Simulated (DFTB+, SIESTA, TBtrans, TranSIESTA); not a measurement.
# Current through a silver chain with one stretched bond at 1 V, from its rigid zero-bias transmission

A transmission curve computed at zero bias costs one run, whereas a current–voltage curve with the potential solved under bias costs a run at every voltage. For an atomic contact being pulled apart, it is useful to know how far the cheap curve can be carried. Here it is carried to 1 V for a monatomic silver chain with one bond drawn out by 0.8 Å. The first attempt below contains an error, which a check exposes and which is then corrected.

## From Landauer's formula to an average

For coherent, elastic transport, with $T$ counted per spin,

$$I=\frac{2e}{h}\int T(E,V)\,[f_L(E)-f_R(E)]\,dE .$$

The bias is split evenly, $\mu_{L,R}=E_F\pm eV/2$. The main approximation is to hold the transmission rigid, $T(E,V)\to T(E,0)\equiv T(E)$. At low temperature the Fermi functions become steps, and their difference is 1 between the two chemical potentials and 0 elsewhere:

$$I=\frac{2e}{h}\int_{E_F-eV/2}^{E_F+eV/2}T(E)\,dE .$$

With $\varepsilon=E-E_F$ and $T=T(E_F)+T'\varepsilon+\tfrac12T''\varepsilon^2+\dots$, the constant term integrates to $T(E_F)\,eV$. The slope term cancels between the two halves of the window, and the curvature term gives

$$\frac{T''}{2}\cdot\frac{2}{3}\left(\frac{eV}{2}\right)^3=\frac{T''(eV)^3}{24}.$$

With $G_0=2e^2/h$, therefore,

$$I=G_0\left[T(E_F)\,V+\frac{e^2T''}{24}V^3+\dots\right].$$

Reversing the bias exchanges $f_L$ and $f_R$ and leaves the window in place, so $I(-V)=-I(V)$: a rigid, evenly split window cannot rectify.

To integrate the whole curve, take five points a distance $d=eV/4$ apart. Simpson's rule gives $(d/3)(T_0+4T_1+2T_2+4T_3+T_4)$ for the integral. Division by the width $4d$ gives the mean transmission

$$\bar T=\frac{T_0+4T_1+2T_2+4T_3+T_4}{12}.$$

## The first attempt

| quantity | symbol | value | unit | origin |
| --- | --- | --- | --- | --- |
| bias | $V$ | 1 | V | chosen condition |
| electronic temperature of the leads | $\Theta$ | 300 | K | computed [1] |
| zero-bias transmission at -0.500 eV from the Fermi level | $T_0$ | 0.7050 | – | computed [1] |
| zero-bias transmission at -0.250 eV from the Fermi level | $T_1$ | 0.7873 | – | computed [1] |
| zero-bias transmission at +0.000 eV from the Fermi level | $T_2$ | 0.8241 | – | computed [1] |
| zero-bias transmission at +0.250 eV from the Fermi level | $T_3$ | 0.8423 | – | computed [1] |
| zero-bias transmission at +0.500 eV from the Fermi level | $T_4$ | 0.8536 | – | computed [1] |
| level of the transmission function | $\text{level}$ | PBE, DZP atomic-orbital basis | – | computed [1] |

[1] Computed: TBtrans 5.4.2, PBE, numerical atomic orbitals (DZP), PseudoDojo norm-conserving files converted to PSML; open system by non-equilibrium Green functions.

Constants: $G_0$ = 7.7481×10⁻⁵ S.

The transmission can also change because a lead gains or loses channels. At 1 V the window covers the range from $-eV$ to 0 in the lead with the higher level, and from 0 to $eV$ in the other.

open channels per spin of a lead; under bias the window reaches from −eV to 0 in the lead with the higher level and from 0 to eV in the other (computed: TBtrans 5.4.2, PBE, numerical atomic orbitals (DZP), PseudoDojo norm-conserving files converted to PSML; open system by non-equilibrium Green functions):

| E − μ of the lead (eV) | channels |
| --- | --- |
| −1.00 | 0.999 |
| −0.500 | 0.999 |
| 0 | 1.00 |
| 0.500 | 1.00 |
| 1.00 | 1.00 |

Each lead offers one channel throughout, so the structure in $T$ comes from the stretched bond.

The linear term gives

$$I_{lin}=G_0T_2V=(7.7481\times10^{-5}\ \mathrm{S})\times0.8241\times(1.000\ \mathrm{V})\times10^6\ \mathrm{\mu A/A}=63.9\ \mathrm{\mu A}.$$

The mean over the window is

$$\bar T=\frac{0.7050+4\times0.7873+2\times0.8241+4\times0.8423+0.8536}{12}=0.8104 .$$

Since the transmission is given per spin, it seems natural to multiply it by the conductance quantum per spin, $e^2/h=G_0/2$:

$$I_{rigid}=\frac{7.7481\times10^{-5}\ \mathrm{S}}{2}\times0.8104\times(1.000\ \mathrm{V})\times10^6\ \mathrm{\mu A/A}=31.4\ \mathrm{\mu A}.$$

## The check at low bias

As the window shrinks, $\bar T$ must tend to $T(E_F)$, and the current must join the linear law. The last expression tends to $\tfrac12G_0T(E_F)V$ instead, which is half the required slope. The numbers show the same fault: $\bar T$ is close to $T_2$, yet the current is about half of $I_{lin}$.

The fault is in the prefactor. "Per spin" means that $T$ describes one spin direction, but both directions carry current. The factor 2 in Landauer's formula adds them, and using $e^2/h$ dropped one. With the full quantum,

$$I_{rigid}=G_0\bar TV=(7.7481\times10^{-5}\ \mathrm{S})\times0.8104\times(1.000\ \mathrm{V})\times10^6\ \mathrm{\mu A/A}=62.8\ \mathrm{\mu A}.$$

The ratio to the linear current is now

$$\frac{I_{rigid}}{I_{lin}}=\frac{\bar T}{T_2}=\frac{0.8104}{0.8241}=0.983 .$$

It lies slightly below 1 because the transmission falls more below the Fermi level than it rises above it. The power, released in the leads because the junction itself is treated as elastic, is

$$P=I_{rigid}V=62.8\ \mathrm{\mu A}\times1.000\ \mathrm{V}=62.8\ \mathrm{\mu W}.$$

## Against the potential solved under bias

| quantity | by hand | reference | unit | hand value less reference |
| --- | --- | --- | --- | --- |
| current, rigid transmission | 62.8 | 58.1 (a) | µA | +4.7 (+8.1 %) |
| current, linear response | 63.9 | 58.1 (a) | µA | +5.8 (+10.0 %) |
| five-point rule against the fine integral of the same rigid transmission with Fermi functions | 62.8 | 62.8 (a) | µA | 0 (+0.0 %) |

(a) Full calculation, as in [1].

The reference current comes from non-equilibrium Green's functions at the same PBE level, with density and potential made self-consistent at 1 V. The rigid current is 4.7 µA, or 8.1 %, too high. Neither Simpson's rule nor the sharp window is to blame, since the fine integral with Fermi functions at 300 K gives the same current to the last printed figure. The miss comes from the change of the transmission with bias.

transmission in the bias window at zero bias and in the run under bias (belongs to the reference; energies from the mean of the two chemical potentials) (computed: TBtrans 5.4.2, PBE, numerical atomic orbitals (DZP), PseudoDojo norm-conserving files converted to PSML; open system by non-equilibrium Green functions):

| E (eV) | T, zero bias | T, under bias |
| --- | --- | --- |
| −0.500 | 0.705 | 0.507 |
| −0.250 | 0.787 | 0.660 |
| 0 | 0.824 | 0.779 |
| 0.250 | 0.842 | 0.854 |
| 0.500 | 0.854 | 0.883 |

The solved transmission is lower by about 0.20 at the bottom of the window and higher by only about 0.03 at the top. The loss outweighs the gain.

Part of the loss can be argued from the sliding of the two leads' bands. At the centre of the window, an electron lies 0.5 eV below the Fermi level of one lead and 0.5 eV above that of the other. The zero-bias transmissions at those energies are 0.705 and 0.854, and the solved value, 0.779, lies between them. That it falls close to their mean is not required by any law, since the transmission of a junction is not in general an average of this kind. At the bottom of the window, the states of one lead are drawn from 1 eV below its Fermi level, on the side where the zero-bias curve falls. The small rise at the top does not follow from this picture, which is therefore incomplete.

Symmetry shows that the curvature correction is only one part of the first non-linear term. The two half-chains are mirror images across the stretched bond, so reversing the bias only mirrors the junction, and $T(E,V)=T(E,-V)$. The first change with bias is then $a(E)V^2$, and the current to third order is

$$I=G_0\left[T(E_F)V+\left(\frac{e^2T''}{24}+a(E_F)\right)V^3\right].$$

The rigid curve keeps the first part of the cubic term and drops the second, although both are of the same order. Here the dropped part is the larger: the transmission at the centre of the window falls by about 0.05 under bias, while averaging the rigid curve lowers it by only about 0.014. Integrating the rigid curve thus removes 1.1 µA of the linear estimate's 5.8 µA excess.

The reference has a weak point of its own. Monatomic chains screen poorly, so the way the voltage drop spreads into them matters more than it would with bulk electrodes. The geometry is also built from typical bond lengths and not relaxed, so 58.1 µA belongs to this model junction and is not a prediction for a measured contact.

## Where the formula holds

- **Bias:** At low temperature the linear law becomes exact as $V\to0$. At 1 V the rigid integral still serves for an estimate to about a tenth in this junction, but not for the shape of the current–voltage curve. At higher bias the potential must be solved, and the window also reaches lead states beyond those tabulated here.
- **Temperature:** The sharp window requires $k_BT\ll eV$, or a transmission that is smooth over several $k_BT$. At 300 K, $k_BT$ is roughly 0.026 eV, and both conditions are met. For a sharp resonance, the Fermi functions must be kept in the integral.
- **Size:** The electron must cross without losing energy or phase. At 1 V it has ample energy to excite vibrations, so a longer chain needs inelastic scattering and heating, and a long enough wire becomes ohmic.
- **Coupling:** One stretched bond that still transmits well suits this treatment. Drawn out further, it becomes a tunnel gap whose barrier is reshaped by the bias. If an atom or cluster is left weakly bound on both sides, charging governs the current.

Measured cost of this study's runs, whether or not they are used above (Ag, k-mesh 1×1×2, transverse mesh 1×1), all on 1 thread of Intel Xeon at 2.70GHz, shared host:

| program | run | level | atoms | basis | runs | wall time |
| --- | --- | --- | --- | --- | --- | --- |
| SIESTA | SCF | PBE | 3 | DZP | 1 | 12 s |
| TranSIESTA | SCF | PBE | 10 | DZP | 3 | 46 to 68 s each |
| TBtrans | transmission | PBE | 10 | DZP | 2 | 4 to 5.7 s each |
| SIESTA | SCF | PBE | 3 | SZP | 1 | 17 s |
| TranSIESTA | SCF | PBE | 10 | SZP | 1 | 65 s |

Each time is that of one step. Some steps read the files of earlier runs, which need not all be listed here.
